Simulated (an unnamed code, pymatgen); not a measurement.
## Powder indexing, worked

Radiation: neutrons of λ = 1 Å (absorption by B left out). One phase. Its formula is HfScB2. Its calculated density is 6.97 g/cm³.

The pattern is calculated, not measured: kinematic powder neutron diffraction, constant wavelength, bound coherent scattering lengths of natural elements, Lorentz factor 1/(sin² θ cos θ), nuclear scattering alone (pymatgen; no thermal factor). In this Laue class inequivalent planes fall at the same angle; a line is named by one strong member, which may differ between radiations. Listed are lines of intensity 2 or more between 2° and 70°.

```csv
2θ (°),I
19.348,4.1
20.270,12.9
20.849,4.4
23.617,100.0
25.859,4.3
33.277,52.8
34.011,48.5
39.277,3.7
39.597,7.8
40.231,4.3
41.213,35.4
42.432,10.3
46.473,4.7
48.321,26.0
50.361,2.9
52.401,4.5
53.167,2.7
53.926,3.1
53.964,44.7
54.963,39.8
55.115,2.2
59.463,19.4
59.934,36.7
61.334,15.6
61.707,2.1
63.730,3.6
64.182,4.0
64.858,2.4
65.186,2.5
68.853,2.5
69.872,15.4
```

Find the lattice, the cell and the symmetry.

The lines index on hexagonal axes, where 1/d² = 4(h² + hk + k²)/(3a²) + l²/c². Least squares over the listed lines gives 4/(3a²) = 0.109314 and 1/c² = 0.003638 Å⁻².

| 2θ (°) | 1/d² obs | hkl | 1/d² calc |
| --- | --- | --- | --- |
| 19.348 | 0.11295 | 101 | 0.11295 |
| 20.270 | 0.12386 | 012 | 0.12386 |
| 20.849 | 0.13096 | 006 | 0.13096 |
| 23.617 | 0.16751 | 104 | 0.16752 |
| 25.859 | 0.20026 | 015 | 0.20026 |
| 33.277 | 0.32794 | 110 | 0.32794 |
| 34.011 | 0.34214 | 018 | 0.34213 |
| 39.277 | 0.45181 | 202 | 0.45181 |
| 39.597 | 0.45891 | 116 | 0.45890 |
| 40.231 | 0.47311 | 1 0 10 | 0.47310 |
| 41.213 | 0.49547 | 024 | 0.49546 |
| 42.432 | 0.52384 | 0 0 12 | 0.52385 |
| 46.473 | 0.62261 | 119 | 0.62261 |
| 48.321 | 0.67009 | 208 | 0.67008 |

(The table shows the first 14 lines; the rest index alike.) Cell: a = 3.4925 Å, c = 16.5798 Å; volume 175.1 Å³.

All indices obey -h+k+l=3n, so the lattice is rhombohedrally centred (R). The space group sets no further condition on zones or rows. Absences alone leave R3, R-3, R32, R3m and R-3m; intensities must choose among them.

Z = ρV/(1.6605 M) = 6.97 × 175.1/(1.6605 × 245.07) = 3.00, so Z = 3.

The pattern was computed from this structure, HfScB₂, R-3m (no. 166):

| site | atom | x | y | z |
| --- | --- | --- | --- | --- |
| 3a | Hf | 0 | 0 | 0 |
| 3b | Sc | 2/3 | 1/3 | 5/6 |
| 6c | B | 0 | 0 | 0.7430 |

The structure is made up (other elements in a known structure type) and was relaxed with DFT (PBE) in that symmetry; it need not be stable.

Measured cost of the runs behind these results (HfScB2), all on 4 threads of Arm Neoverse V2, shared host:

| program | run | level | atoms | k-mesh | cutoff | wall time |
| --- | --- | --- | --- | --- | --- | --- |
| pymatgen | neutron powder pattern | – | – | – | – | 1.1 s |
| unnamed code | cell relaxation | PBE | 4 | 10×10×10 | 420 eV | 18 s |

[Logs are printed without paths, hosts, clocks, repeated set-up lines and the standing remarks that a program may print on its own settings, such as how far it seeks lower states.]

[A formula made up here can match a known compound.]
